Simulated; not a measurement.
**Na2Li2TeS (built on the sites of a database entry of NaLiS): the cell at rest**

Task: relax Na2Li2TeS (built on the sites of a database entry of NaLiS) tightly.

Program: an electronic-structure code. Level of theory: DFT PBEsol, scalar-relativistic, plane waves, norm-conserving pseudopotentials. Results are calculated unless marked as measured.

The structure was built from a prototype and need not be the compound's stable phase.

### Step 1. The starting structure

It takes space group P4mm (No. 99, tetragonal). Conventional cell: a = 4.106 Å, b = 4.106 Å, c = 6.636 Å, α = 90.00°, β = 90.00°, γ = 90.00°. Na has 1 Te at 2.87 Å and 4 S at 3.04 Å nearest. Nearest to Na lie 1 S at 2.87 Å and 4 Te at 3.04 Å. Li has 2 S at 2.51 Å and 2 Te at 2.51 Å nearest. Te has 4 Li at 2.51 Å and 5 Na at 2.87 to 3.04 Å nearest. Nearest to S lie 4 Li at 2.51 Å and 5 Na at 2.87 to 3.04 Å. Farther neighbours and most contacts between anions are not listed.

### Step 2. Probe on a coarse mesh

A quick single point on a coarse mesh tells whether the cell has a gap and how far it is from rest, which sets the k mesh and smearing that follow.

The input, input.yaml:

```yaml
crystal:
  lattice:
    - [4.10638, 0.0, 0.0]
    - [0.0, 4.10638, 0.0]
    - [0.0, 0.0, 6.63641]
  atoms:
    - { symbol: Na, position: [0.5, 0.0, 0.64855203] }
    - { symbol: Na, position: [0.0, 0.5, 0.35144797] }
    - { symbol: Li, position: [0.5, 0.5, 0.0] }
    - { symbol: Li, position: [0.0, 0.0, 0.0] }
    - { symbol: Te, position: [0.5, 0.0, 0.21674588] }
    - { symbol: S, position: [0.0, 0.5, 0.78325412] }
kpoints:
  mp_grid: { grid: [4, 4, 4] }
hamiltonian:
  xc: pbesol
  pseudopotentials: { kind: nc }
scf:
  occupations: { method: gaussian, width: 0.1 }
output:
  forces: true
  stress: true
  eigenvalues: true
```

Command:

```console
$ dft run input.yaml --threads 8 --pin off --max-ram 14336MiB --backend cpu --events-out ev --progress --plain --runs-dir out
```

Numbers of over 12 decimals in the logs are rounded to 6 here.

The program printed:

```text
Engine: dft, aarch64-unknown-linux-gnu
Pseudopotentials: kind: nc
Pseudopotential: Na, nc, valence charge 9, recommended cutoff 1197.300995 eV (normal), Na.nc.paw (PseudoDojo's, or run here from an input of PseudoDojo's: the run reads no file of this project's for it)
[...]
k-point 0: bands = [... 19 lower, 3.6451, 4.5837, 4.9502, 4.9502, 7.6109, 8.3778, 9.6803, 10.9412, ... 1 higher]
  k-point 1: bands = [... 19 lower, 3.6934, 4.0388, 4.8550, 4.8550, 8.0279, 8.8274, 9.6012, 11.0861, ... 1 higher]
  k-point 2: bands = [... 19 lower, 3.7493, 3.7493, 4.7541, 4.7541, 8.3721, 9.5338, 9.7206, 10.3756, ... 1 higher]
  k-point 17: bands = [... 19 lower, 2.9850, 2.9850, 3.1574, 3.2387, 8.4668, 9.7437, 10.2470, 10.2470, ... 1 higher]
[key lines of the parts left out:]
SCF converged after 8 iterations
Free energy (F): -6025.112936 eV
Fermi energy:    6.259068 eV
P = ⅓ Tr σ = 5.1138 GPa (51.138 kbar)
```

Elapsed: 4.9 s, on 8 threads of Arm Neoverse N1, shared host; peak memory 0.94 GiB; 33 s of CPU time.

A gap read on the k-mesh alone can miss the band edges.

Numbers from this step:

```
pressure           : 5.114 GPa
gap on the k-mesh  : 2.615 eV
volume per atom    : 18.65 Å³
direct gap on mesh : 2.661 eV
```

The coarse mesh shows a gap of 2.62 eV and a pressure of 5.1 GPa.

### Step 3. Coarse relaxation

The start is far from rest, so a relaxation with loose tolerances brings it close first.

input.yaml, as its differences from that of step 2:

```diff
@@ -13,3 +13,3 @@
 kpoints:
-  mp_grid: { grid: [4, 4, 4] }
+  mp_grid: { grid: [6, 6, 4] }
 hamiltonian:
@@ -23 +23,6 @@
   eigenvalues: true
+relax:
+  adjacent_minimum: "off"
+  f_tol: 0.05
+  max_steps: 80
+  cell: { stress_tol: 0.5 }
```

The program printed:

```text
[...]
Crystal: 6 atoms, lattice volume = 111.906 Å³
Basis set: ecut = 1197.300995 eV, 10497 PW (Γ), exchange–correlation on 96×96×150 points (8 copies of the dense FFT grid, shifted against one another)
Bands: 29, of which v1, the nominal top of the filled ones, is band 23 counted from 1 (22 counted from 0)
Symmetry: 8 space group operations
[...]
cell:  # Å, volume = 124.5523 Å³
    - [4.254742, 0.0, 0]
    - [0.0, 4.254742, 0.0]
    - [0, 0.0, 6.880265]
  atoms:
    - { symbol: Na, position: [0.5, 0.0, 0.665711] }
    - { symbol: Na, position: [0, 0.5, 0.369149] }
    - { symbol: Li, position: [0.5, 0.5, -0.021928] }
    - { symbol: Li, position: [0, 0.0, -0.021928] }
    - { symbol: Te, position: [0.5, 0.0, 0.224434] }
    - { symbol: S, position: [0, 0.5, 0.784562] }
[key lines of the parts left out:]
SCF converged after 4 iterations
Free energy (F): -6025.532417 eV
Fermi energy:    5.234161 eV
P = ⅓ Tr σ = 0.1001 GPa (1.001 kbar)
```

Elapsed: 42 s, on 8 threads; peak memory 1.3 GiB.

Relaxation path:

```
step  energy less that of the first step (eV)  largest force component (eV/Å)  pressure (GPa)  volume (Å³)
   1                                   0.0000                          1.0042            5.07       111.91
   2                                  -0.3739                          0.2488            0.31       123.15
   3                                  -0.3954                          0.0750            0.24       123.81
   4                                  -0.3981                          0.0120            0.08       124.55
  5*                                  -0.3990                          0.0121            0.10       124.55
```

Relaxation steps marked * repeat the geometry before them on a plane-wave basis chosen anew for their cell, so energy and pressure can jump there.

Forces are held to the 8 operations that the run works with; a distortion that breaks them can't arise in this run.

```
conventional cell, symmetrised  before  after   change
                         a (Å)   4.106  4.255   +3.6 %
                         b (Å)   4.106  4.255   +3.6 %
                         c (Å)   6.636  6.880   +3.7 %
              volume (Å³/atom)   18.65  20.76  +11.3 %
```

The atoms that moved most (Å, as changes of fractional coordinates times the final cell):

```
atom     dx     dy      dz  length
 Li4  0.000  0.000  -0.151   0.151
 Li3  0.000  0.000  -0.151   0.151
 Na2  0.000  0.000   0.122   0.122
 Na1  0.000  0.000   0.118   0.118
 Te5  0.000  0.000   0.053   0.053
  S6  0.000  0.000   0.009   0.009
```

Final coordinates:

```xyz
6
Lattice="4.2547 0.0000 0.0000 0.0000 4.2547 0.0000 0.0000 0.0000 6.8803" Properties=species:S:1:pos:R:3 pbc="T T T"
Na    2.1274    0.0000    4.5803
Na    0.0000    2.1274    2.5398
Li    2.1274    2.1274   -0.1509
Li    0.0000    0.0000   -0.1509
Te    2.1274    0.0000    1.5442
S     0.0000    2.1274    5.3980
```

This step gave:

```
pressure           : 0.1001 GPa
gap on the k-mesh  : 1.959 eV
volume per atom    : 20.76 Å³
direct gap on mesh : 2.030 eV
```

In this step the volume went from 18.65 to 20.76 Å³/atom.

### Step 4. Bringing the structure to rest

The cell and atoms are relaxed, since residual forces and stress would shift the frequencies.

The input, input.yaml:

```yaml
crystal:
  lattice:
    - [4.2547423133, 0.0, 0.0]
    - [0.0, 4.2547423133, 0.0]
    - [0.0, 0.0, 6.8802651827]
  atoms:
    - { symbol: Na, position: [0.5, 0.0, 0.6657107773] }
    - { symbol: Na, position: [0.0, 0.5, 0.3691486595] }
    - { symbol: Li, position: [0.5, 0.5, -0.0219277687] }
    - { symbol: Li, position: [0.0, 0.0, -0.0219277687] }
    - { symbol: Te, position: [0.5, 0.0, 0.2244338376] }
    - { symbol: S, position: [0.0, 0.5, 0.7845622629] }
kpoints:
  mp_grid: { grid: [6, 6, 4] }
hamiltonian:
  xc: pbesol
  pseudopotentials: { kind: nc }
scf:
  occupations: { method: gaussian, width: 0.02 }
output:
  forces: true
  stress: true
  eigenvalues: true
  write_density: true
  write_potential: true
  elf: true
  volumetric_format: npy
relax:
  adjacent_minimum: "off"
  f_tol: 0.005
  max_steps: 80
  cell: { stress_tol: 0.05 }
```

The program printed:

```text
[...]
Crystal: 6 atoms, lattice volume = 124.552 Å³
Basis set: ecut = 1197.300995 eV, 11687 PW (Γ), exchange–correlation on 100×100×160 points (8 copies of the dense FFT grid, shifted against one another)
Bands: 29, of which v1, the nominal top of the filled ones, is band 23 counted from 1 (22 counted from 0)
Symmetry: 8 space group operations
[...]
k-points: 30 of 144 (time reversal used)
[...]
SCF iter   1: F=—  HF=-6026.483926 eV  |F-HF|=—  |Δ(HF+E_count)|=         —  Δρ=5.03e-2  dr2=2.20e0  ethr=3.10e-3  ⟨swp⟩=7.7  Hψ=4176  notcnv=0
[...]
SCF iter   8: F=-6025.532417 eV  HF=-6025.532417 eV  |F-HF|=2.27e-8  |Δ(HF+E_count)|=   7.74e-8  Δρ=6.17e-6  dr2=4.09e-8  ethr=2.17e-10  ⟨swp⟩=15.6  Hψ=7494  notcnv=0
SCF 1 converged in 8 iterations: F = -6025.532417 eV  dr2 = 4.09e-8
relax step   1: F+E_penalty+E_count = -6025.53241679 eV  Δ(F+E_penalty+E_count) = +0.000e0 eV  max|allowed force component| = 1.201e-2 eV/Å  Δτ_max = 0.0000 Å  P = +0.100 GPa  Ω = 124.552 Å³  (8 SCF iters, dr2 threshold 1.00e-7 eV, accepted)
Crystal: 6 atoms, lattice volume = 124.934 Å³
Basis set: ecut = 1197.300995 eV, 11727 PW (Γ), exchange–correlation on 100×100×160 points (8 copies of the dense FFT grid, shifted against one another)
[...]
SCF iter   5: F=-6025.532667 eV  HF=-6025.532667 eV  |F-HF|=8.81e-10  |Δ(HF+E_count)|=   9.77e-9  Δρ=3.07e-6  dr2=1.13e-8  ethr=2.37e-10  ⟨swp⟩=9.0  Hψ=5356  notcnv=0
SCF 2 converged in 5 iterations: F = -6025.532667 eV  dr2 = 1.13e-8
relax step   2: F+E_penalty+E_count = -6025.53266739 eV  Δ(F+E_penalty+E_count) = -2.506e-4 eV  max|allowed force component| = 1.873e-2 eV/Å  Δτ_max = 0.0050 Å  P = -0.004 GPa  Ω = 124.934 Å³  energy of the carried Pulay correction = -1.220e-5 eV  (5 SCF iters, dr2 threshold 1.09e-7 eV, accepted)
Crystal: 6 atoms, lattice volume = 125.038 Å³
[...]
SCF iter   5: F=-6025.532761 eV  HF=-6025.532761 eV  |F-HF|=9.95e-10  |Δ(HF+E_count)|=   4.86e-9  Δρ=1.83e-6  dr2=3.75e-9  ethr=4.77e-11  ⟨swp⟩=10.4  Hψ=6039  notcnv=0
SCF 3 converged in 5 iterations: F = -6025.532761 eV  dr2 = 3.75e-9
relax step   3: F+E_penalty+E_count = -6025.53276076 eV  Δ(F+E_penalty+E_count) = -9.337e-5 eV  max|allowed force component| = 5.090e-3 eV/Å  Δτ_max = 0.0048 Å  P = -0.016 GPa  Ω = 125.038 Å³  energy of the carried Pulay correction = -1.551e-5 eV  (5 SCF iters, dr2 threshold 2.19e-8 eV, accepted)
[...]
relax step   4: F+E_penalty+E_count = -6025.53277874 eV  Δ(F+E_penalty+E_count) = -1.799e-5 eV  max|allowed force component| = 5.421e-4 eV/Å  Δτ_max = 0.0016 Å  P = -0.003 GPa  Ω = 124.968 Å³  energy of the carried Pulay correction = -1.328e-5 eV  (5 SCF iters, dr2 threshold 1.62e-9 eV, accepted)
Basis set: ecut = 1197.300995 eV, 11723 PW (Γ), exchange–correlation on 96×96×160 points (8 copies of the dense FFT grid, shifted against one another)
[...]
SCF iter   1: F=—  HF=-6025.532943 eV  |F-HF|=—  |Δ(HF+E_count)|=         —  Δρ=7.75e-6  dr2=5.66e-9  ethr=3.79e-7  ⟨swp⟩=4.0  Hψ=6672  notcnv=0
eigensolver tolerance schedule: the retry pair's looser diagonalisation over-reported the residual by 30811.00 of it (diagonalisation noise at an unbounded share of the residual, at the tolerance the schedule requests for it); recorded, not acted on — ethr = c·dr2/N_el stays at c = 1.0e-1
[...]
SCF iter   2: F=—  HF=-6025.532793 eV  |F-HF|=—  |Δ(HF+E_count)|=   1.50e-4  Δρ=4.17e-6  dr2=2.08e-9  ethr=1.23e-11  ⟨swp⟩=3.5  Hψ=2344  notcnv=0
[...]
SCF iter   5: F=-6025.532793 eV  HF=-6025.532793 eV  |F-HF|=6.37e-12  |Δ(HF+E_count)|=  3.64e-12  Δρ=5.36e-7  dr2=2.94e-11  ethr=1.00e-12  ⟨swp⟩=7.0  Hψ=4193  notcnv=0
SCF 5 converged in 5 iterations: F = -6025.532793 eV  dr2 = 2.94e-11
relax step   5: F+E_penalty+E_count = -6025.53279306 eV  Δ(F+E_penalty+E_count) = -1.432e-5 eV  max|allowed force component| = 5.384e-4 eV/Å  Δτ_max = 0.0000 Å  P = -0.003 GPa  Ω = 124.968 Å³  stress off target by 5.64e-3 GPa  SCF on the basis re-selected at this cell (its energy is not comparable with the rows above)  (5 SCF iters)
[...]
SCF converged after 5 iterations
Free energy (F): -6025.532793 eV
[...]
Internal energy: -6025.532793 eV  (E = F + TS)
E sigma→0 (E₀):  -6025.532793 eV
Fermi energy:    5.208374 eV
[...]
--- Forces (eV/Å), atoms counted from 1 ---
  atom   1  Na     0.00000000     0.00000000     0.00049472
  atom   2  Na    -0.00000000    -0.00000000     0.00006485
  atom   3  Li    -0.00000000     0.00000000    -0.00049463
  atom   4  Li     0.00000000    -0.00000000    -0.00049463
  atom   5  Te     0.00000000    -0.00000000    -0.00015021
  atom   6  S     -0.00000000     0.00000000     0.00031800
  max |Σ_I F_I| component: 2.62e-4 eV/Å
--- Stress (GPa, compression-positive) ---
       -0.005637       0.000000      -0.000000
        0.000000      -0.005637       0.000000
       -0.000000       0.000000       0.001808
  P = ⅓ Tr σ = -0.0032 GPa (-0.032 kbar)
--- Band table (eV; the first three rows and the last of 30) ---
  k-point 0: bands = [... 19 lower, 2.6661, 3.5878, 4.1635, 4.1635, 6.1711, 7.3046, 8.9452, 9.6933, ... 2 higher]
  k-point 1: bands = [... 19 lower, 2.6949, 3.0740, 4.0973, 4.0973, 6.7054, 7.5971, 8.8575, 9.8211, ... 2 higher]
  k-point 2: bands = [... 19 lower, 2.7260, 2.7260, 4.0300, 4.0300, 7.1706, 8.3239, 8.7881, 8.9391, ... 2 higher]
  k-point 29: bands = [... 19 lower, 2.1299, 2.1299, 2.3699, 2.5007, 7.7368, 8.0210, 9.1317, 9.1317, ... 2 higher]
--- Relaxed structure (4 steps of the walk, 4 accepted, 1 SCFs on fresh bases) ---
[...]
cell:  # Å, volume = 124.9676 Å³
    - [4.252519, 0.0, 0]
    - [0.0, 4.252519, 0.0]
    - [0, 0.0, 6.910430]
  atoms:
    - { symbol: Na, position: [0.500000, 0.0, 0.664932] }
    - { symbol: Na, position: [0, 0.500000, 0.369614] }
    - { symbol: Li, position: [0.500000, 0.500000, -0.022002] }
    - { symbol: Li, position: [0, 0.0, -0.022002] }
    - { symbol: Te, position: [0.500000, 0.0, 0.224752] }
    - { symbol: S, position: [0, 0.500000, 0.784707] }
```

Run time: 50 s. Hardware: 8 threads; peak memory 1.3 GiB; 6.5 min of CPU time.

Step by step:

```
step  energy less that of the first step (eV)  largest force component (eV/Å)  pressure (GPa)  volume (Å³)
   1                                   0.0000                          0.0120            0.10       124.55
   2                                  -0.0003                          0.0187            0.00       124.93
   3                                  -0.0003                          0.0051           -0.02       125.04
   4                                  -0.0004                          0.0005            0.00       124.97
  5*                                  -0.0004                          0.0005            0.00       124.97
```

Relaxation steps marked * repeat the geometry before them on a plane-wave basis chosen anew for their cell, so energy and pressure can jump there.

Forces are held to the 8 operations that the run works with; a distortion that breaks them can't arise in this run.

```
conventional cell, symmetrised  before  after  change
                         a (Å)   4.255  4.253  -0.1 %
                         b (Å)   4.255  4.253  -0.1 %
                         c (Å)   6.880  6.910  +0.4 %
              volume (Å³/atom)   20.76  20.83  +0.3 %
```

This step gave:

```
pressure           : -0.003155 GPa
gap on the k-mesh  : 1.926 eV
volume per atom    : 20.83 Å³
direct gap on mesh : 2.008 eV
```

Electrostatic potential energy in the ac plane at fractional y = 0.000, with atoms of Na and Li and Te within 0.2 Å of it. With pseudopotentials it is smooth inside the atoms' cores, unlike the true potential.

Ten even steps from '_' (-73 eV) to '@' (8 eV), each cell a mean:
```
++**%%@@@@@@@@@@@@@@@@@@%%**
####@@@@@@@@@@@@@@@@@@@@%%##
%%@@@@@@@@@@@@@@@@@@@@@@@@@@
@@@@@@@@@@@@@@@@@@@@@@@@@@@@
@@@@@@@@@@@@%%%%%%@@@@@@@@@@
@@@@@@@@@@%%**++**%%@@@@@@@@
@@@@@@@@%%**::__--##@@@@@@@@
@@@@@@@@%%**::__--##@@@@@@@@
@@@@@@@@@@%%**==**%%@@@@@@@@
@@@@@@@@@@@@%%%%%%@@@@@@@@@@
@@@@@@@@@@@@@@@@@@@@@@@@@@@@
@@@@@@@@@@@@@@@@@@@@@@@@@@@@
@@@@@@@@@@@@@@@@@@@@@@@@@@@@
@@@@@@@@@@%%%%##%%@@@@@@@@@@
@@@@@@@@%%**====++##@@@@@@@@
@@@@@@@@##--____..++%%@@@@@@
@@@@@@%%**::______--##@@@@@@
@@@@@@%%**::______==##@@@@@@
@@@@@@@@%%++::::--**%%@@@@@@
@@@@@@@@@@%%****##%%@@@@@@@@
##%%@@@@@@@@@@%%@@@@@@@@%%%%
++##%%@@@@@@@@@@@@@@@@@@%%**
```
Columns run along a (4.3 Å; values clipped at the 3rd and 97th percentile), rows up along c (6.9 Å). Atoms in or near the plane, at fractional coordinates: Na at (0.50, 0.66), Li at (0.00, 0.98), Te at (0.50, 0.22).

Valence density in the ac plane at fractional y = 0.000, with atoms of Na and Li and Te within 0.2 Å of it. It is the smooth field of the valence electrons, not physical close to the nuclei.

Ten steps, logarithmic in the rise over the least value, from '_' (0 e/Å³) to '@' (15 e/Å³), each cell a mean:
```
@@**..__________________--##
++--____________________..==
..________________________..
______________..____________
__________..::::::__________
________..==**##**::________
________::**@@@@%%==..______
________::**@@@@@@==..______
________..==##%%**::________
__________..::--::..________
____________......__________
__________..........________
________....::::::....______
______..::::------::....____
____..::--==++**++--::....__
____..::--**%%%%%%++--::..__
__....::==##%%++%%**--::..__
__....::==##%%%%%%**--::..__
____..::--++####**==--::..__
____....::--====----::....__
==::......::::::::::......--
%%++....................--##
```
Columns run along a (4.3 Å), rows up along c (6.9 Å). Atoms in or near the plane, at fractional coordinates: Na at (0.50, 0.66), Li at (0.00, 0.98), Te at (0.50, 0.22).

ELF in the ac plane at fractional y = 0.000, with atoms of Na and Li and Te within 0.2 Å of it. It is the smooth field of the valence electrons, not physical close to the nuclei.

Ten even steps from '0' (0.12 × 1e-1) to '9' (9.85 × 1e-1), each cell a mean:
```
99102455541049
84001222210016
00000000000000
00000000000000
00000023200000
00000588730000
00002775850000
00002774861000
00001578730000
00000133200000
00010000001000
00134444444310
01367777777520
02577655567641
12676333346741
13664333435752
13663410234652
13663321334752
02675333336751
00476433357620
52047766676303
97025666664029
```
Columns run along a (4.3 Å), rows up along c (6.9 Å). Atoms in or near the plane, at fractional coordinates: Na at (0.50, 0.66), Li at (0.00, 0.98), Te at (0.50, 0.22).

In this step the volume went from 20.76 to 20.83 Å³/atom.

### Step 5. Tight relaxation

Phonons need a cell at rest on their own settings, so the relaxation is repeated with tight tolerances on forces and stress, using the mesh and the filling of the phonon run that follows.

The input, input.yaml:

```yaml
crystal:
  lattice:
    - [4.2525188363, 0.0, 0.0]
    - [0.0, 4.2525188363, 0.0]
    - [0.0, 0.0, 6.9104298358]
  atoms:
    - { symbol: Na, position: [0.5, 0.0, 0.6649316311] }
    - { symbol: Na, position: [0.0, 0.5, 0.3696141169] }
    - { symbol: Li, position: [0.5, 0.5, -0.0220023883] }
    - { symbol: Li, position: [0.0, 0.0, -0.0220023883] }
    - { symbol: Te, position: [0.5, 0.0, 0.2247519479] }
    - { symbol: S, position: [0.0, 0.5, 0.7847070805] }
kpoints:
  mp_grid: { grid: [8, 8, 4] }
hamiltonian:
  xc: pbesol
  pseudopotentials: { kind: nc }
scf:
  occupations: { method: fixed }
output:
  forces: true
  stress: true
  eigenvalues: true
relax:
  adjacent_minimum: "off"
  f_tol: 0.001
  max_steps: 60
  cell: { stress_tol: 0.01 }
```

The program printed:

```text
[...]
Crystal: 6 atoms, lattice volume = 124.968 Å³
Basis set: ecut = 1197.300995 eV, 11723 PW (Γ), exchange–correlation on 96×96×160 points (8 copies of the dense FFT grid, shifted against one another)
Bands: 29, of which v1, the nominal top of the filled ones, is band 23 counted from 1 (22 counted from 0)
Symmetry: 8 space group operations
[...]
cell:  # Å, volume = 124.9292 Å³
    - [4.251034, 0, 0]
    - [0, 4.251034, 0.0]
    - [0, 0.0, 6.913130]
  atoms:
    - { symbol: Na, position: [0.5, 0, 0.664883] }
    - { symbol: Na, position: [0, 0.5, 0.369697] }
    - { symbol: Li, position: [0.5, 0.5, -0.022028] }
    - { symbol: Li, position: [0, 0, -0.022028] }
    - { symbol: Te, position: [0.5, 0, 0.224800] }
    - { symbol: S, position: [0, 0.5, 0.784676] }
[key lines of the parts left out:]
SCF converged after 8 iterations
Free energy (F): -6025.534207 eV
Fermi energy:    4.251101 eV
P = ⅓ Tr σ = 0.0014 GPa (0.014 kbar)
```

Wall time 55 s (8 threads); peak memory 1.4 GiB.

Little changed from the start: no atom moved by 0.005 Å and no cell edge by 0.1 %.

Numbers from this step:

| Item | Value |
| --- | --- |
| pressure | 0.001420 GPa |
| gap on the k-mesh | 1.923 eV |
| volume per atom | 20.82 Å³ |
| direct gap on mesh | 2.006 eV |

The largest force component left is 0.38 meV/Å and the pressure is 0.001 GPa, within the tolerances set. The cell now holds 20.82 Å³/atom.

### Step 6. What came out

| Quantity | Value |
| --- | --- |
| space group after relaxation (within 0.01 Å) | P4mm |
| lattice constant a | 4.251 Å |
| lattice constant b | 4.251 Å |
| lattice constant c | 6.913 Å |
| volume per atom | 20.8 Å³ |
| gap on the k-mesh | 1.92 eV |

What this shows: The largest force component left is 0.38 meV/Å and the pressure is 0.001 GPa, within the tolerances set. The cell now holds 20.82 Å³/atom. The relaxation keeps the symmetry of its start, so it says nothing on stability against lower symmetry. Spin-orbit coupling is left out, which can matter for the heavy elements here. The starting cell was built on a prototype and not taken from a measurement, so the phase need not exist.

[Logs are printed without paths, hosts, clocks, repeated set-up lines and the standing remarks that a program may print on its own settings, such as how far it seeks lower states.]

[Hosts, paths, dates, database ids (printed as entryN), source tags and the programs' standing remarks are cut or masked in the printed files.]
